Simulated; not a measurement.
# What other settings do to the phonons of LiTi2 (built on the sites of a database entry of Zr2Cu)

Which inputs matter for the phonons of LiTi2 (built on the sites of a database entry of Zr2Cu), and which break the run?

Program: an electronic-structure code. Level of theory: DFT PBEsol, scalar-relativistic, plane waves, PAW. Results are calculated unless marked as measured.

Report form: the programs' logs are mostly left out.

The structure was built from a prototype and need not be the compound's stable phase.

## 1. Starting point

The structure is tetragonal, space group I4/mmm (No. 139). Conventional cell: a = 2.754 Å, b = 2.754 Å, c = 14.041 Å, α = 90.00°, β = 90.00°, γ = 90.00°. Ti has 8 Ti at 2.72 to 2.75 Å nearest. Li has 4 Li at 2.75 Å nearest. Farther neighbours are not listed.

## 2. Zone-centre response

The cell comes from relaxations at this level that are not shown. The zone centre is the only wavevector solved here; it holds the modes that light can see, as far as symmetry allows. No field response is asked, since the mesh shows no gap.

input.yaml

```yaml
crystal:
  lattice:
    - [-1.37698485, 1.37698485, 7.0203421346]
    - [1.37698485, -1.37698485, 7.0203421346]
    - [1.37698485, 1.37698485, -7.0203421346]
  atoms:
    - { symbol: Ti, position: [0.3175905661, 0.3175905661, 0.0] }
    - { symbol: Ti, position: [0.6824094339, 0.6824094339, 0.0] }
    - { symbol: Li, position: [0.0, 0.0, 0.0] }
kpoints:
  mp_grid: { grid: [24, 24, 24] }
hamiltonian:
  xc: pbesol
scf:
  occupations: { method: methfessel_paxton, width: 0.2 }
output:
  eigenvalues: true
phonons:
  method: dfpt
```

The run is started by

```console
$ dft run input.yaml --threads 8 --pin off --max-ram 14336MiB --backend cpu --events-out ev --progress --plain --runs-dir out
```

Run time: 5.3 min. Hardware: 8 threads of Arm Neoverse V2, shared host; peak memory 6.3 GiB; 40 min of CPU time.

Numbers from this step:

```yaml
volume_per_atom: 17.75 Å³
gap_on_the_k_mesh: 0 eV
sum_rule_residual_before_enforcement: 1.78e-5 eV/Å²
point_group: 4/mmm
highest_optical_mode_at_the_zone_centre_no_lo_to_term: 317.3 cm⁻¹
lowest_optical_zone_centre_mode: 149.7 cm⁻¹
```

Patterns of degenerate modes are one choice out of their space. Modes at Γ, with each element's share of the kinetic energy:

```
mode  frequency (cm⁻¹)  symmetry  Ti %  Li %
   1               0.0  acoustic    93     7
   2               0.0  acoustic    93     7
   3               0.0  acoustic    93     7
   4             149.7        Eu     7    93
   5             149.7        Eu     7    93
   6             200.2        Eg   100     0
   7             200.2        Eg   100     0
   8             289.3       A1g   100     0
   9             317.3       A2u     7    93
```

Displacements in mode 4 (149.7 cm⁻¹), the largest set to 1:
```
Ti1  0.00 -0.07  0.00
Ti2  0.00 -0.07  0.00
Li3  0.00  1.00  0.00
```

Displacements in mode 6 (200.2 cm⁻¹), the largest set to 1:
```
Ti1 -0.04  1.00  0.00
Ti2  0.04 -1.00  0.00
Li3  0.00  0.00  0.00
```

Before it was imposed, the acoustic sum rule was missed by 1.8e-5 eV/Å². Small misses are needed for a sound result but don't prove that mesh and cutoff are converged. The lowest optical mode is real, 150 cm⁻¹.

## 3. Test: a smaller cell

The change under test: a smaller cell. A smaller cell should stiffen most modes. Against the base run the input also has a 2×2×2 q mesh and a cap on SCF iterations.

input.yaml

```yaml
crystal:
  lattice:
    - [-1.3081356075, 1.3081356075, 6.6693250278]
    - [1.3081356075, -1.3081356075, 6.6693250278]
    - [1.3081356075, 1.3081356075, -6.6693250278]
  atoms:
    - { symbol: Ti, position: [0.3175905661, 0.3175905661, 0.0] }
    - { symbol: Ti, position: [0.6824094339, 0.6824094339, 0.0] }
    - { symbol: Li, position: [0.0, 0.0, 0.0] }
kpoints:
  mp_grid: { grid: [24, 24, 24] }
hamiltonian:
  xc: pbesol
scf:
  occupations: { method: methfessel_paxton, width: 0.2 }
  max_iter: 50
output:
  eigenvalues: true
phonons:
  method: dfpt
  qmesh: [2, 2, 2]
  temperatures: { t_max: 1000, t_step: 50 }
  qpath:
    path:
      - [[0.0, 0.0, 0.0], [0.0, 0.0, 0.5], [0.25, 0.25, 0.25], [0.0, 0.5, 0.0], [0.0, 0.0, 0.0], [0.5, 0.5, -0.5], [0.25961793, 0.74038207, -0.25961793]]
      - [[-0.25961793, 0.25961793, 0.25961793], [0.0, 0.0, 0.0]]
      - [[0.0, 0.0, 0.5], [-0.01923587, 0.01923587, 0.5]]
      - [[0.5, 0.5, -0.01923587], [0.5, 0.5, -0.5]]
    npoints: 10
```

It took 11 min on 8 threads; peak memory 7.8 GiB.

The run was cut off at the time limit after its SCF cycle had converged; no result of it is taken.

The program's message: “Warning: RAYON”

The fault put into the input: a cell 5 % too short on each side.

## 4. Test: symmetry off

The change under test: symmetry off. The result should not change, only the cost.

input.yaml

```yaml
crystal:
  lattice:
    - [-1.37698485, 1.37698485, 7.0203421346]
    - [1.37698485, -1.37698485, 7.0203421346]
    - [1.37698485, 1.37698485, -7.0203421346]
  atoms:
    - { symbol: Ti, position: [0.3175905661, 0.3175905661, 0.0] }
    - { symbol: Ti, position: [0.6824094339, 0.6824094339, 0.0] }
    - { symbol: Li, position: [0.0, 0.0, 0.0] }
  symmetry: { detect: false }
kpoints:
  mp_grid: { grid: [24, 24, 24] }
hamiltonian:
  xc: pbesol
scf:
  occupations: { method: methfessel_paxton, width: 0.2 }
output:
  eigenvalues: true
phonons:
  method: dfpt
```

It took 10 min on 8 threads; peak memory 7 GiB.

The run was cut off at the time limit after its SCF cycle had converged; no result of it is taken.

The program's message: “Warning: RAYON”

## 5. Results

| Property | Result |
| --- | --- |
| highest optical mode at the zone centre (no LO-TO term), base | 317 cm⁻¹ |
| lowest optical zone-centre mode, base | 150 cm⁻¹ |

**Reading.** With a smaller cell the run was stopped at its time limit after 638 s, which says nothing on the setting. With symmetry off the run was stopped at its time limit after 606 s, which says nothing on the setting. With no gap, or one that is small against the smearing, the frequencies hang on the k mesh and the smearing, most of all near Kohn anomalies. The phonon runs are without spin polarisation, although the cell has an odd electron count. The starting cell was built on a prototype and not taken from a measurement, so the phase need not exist. These are harmonic frequencies at zero temperature: anharmonic shifts, linewidths and thermal expansion are left out.

[Logs are printed without paths, hosts, clocks, repeated set-up lines and the standing remarks that a program may print on its own settings, such as how far it seeks lower states.]

[Hosts, paths, dates, database ids (printed as entryN), source tags and the programs' standing remarks are cut or masked in the printed files.]
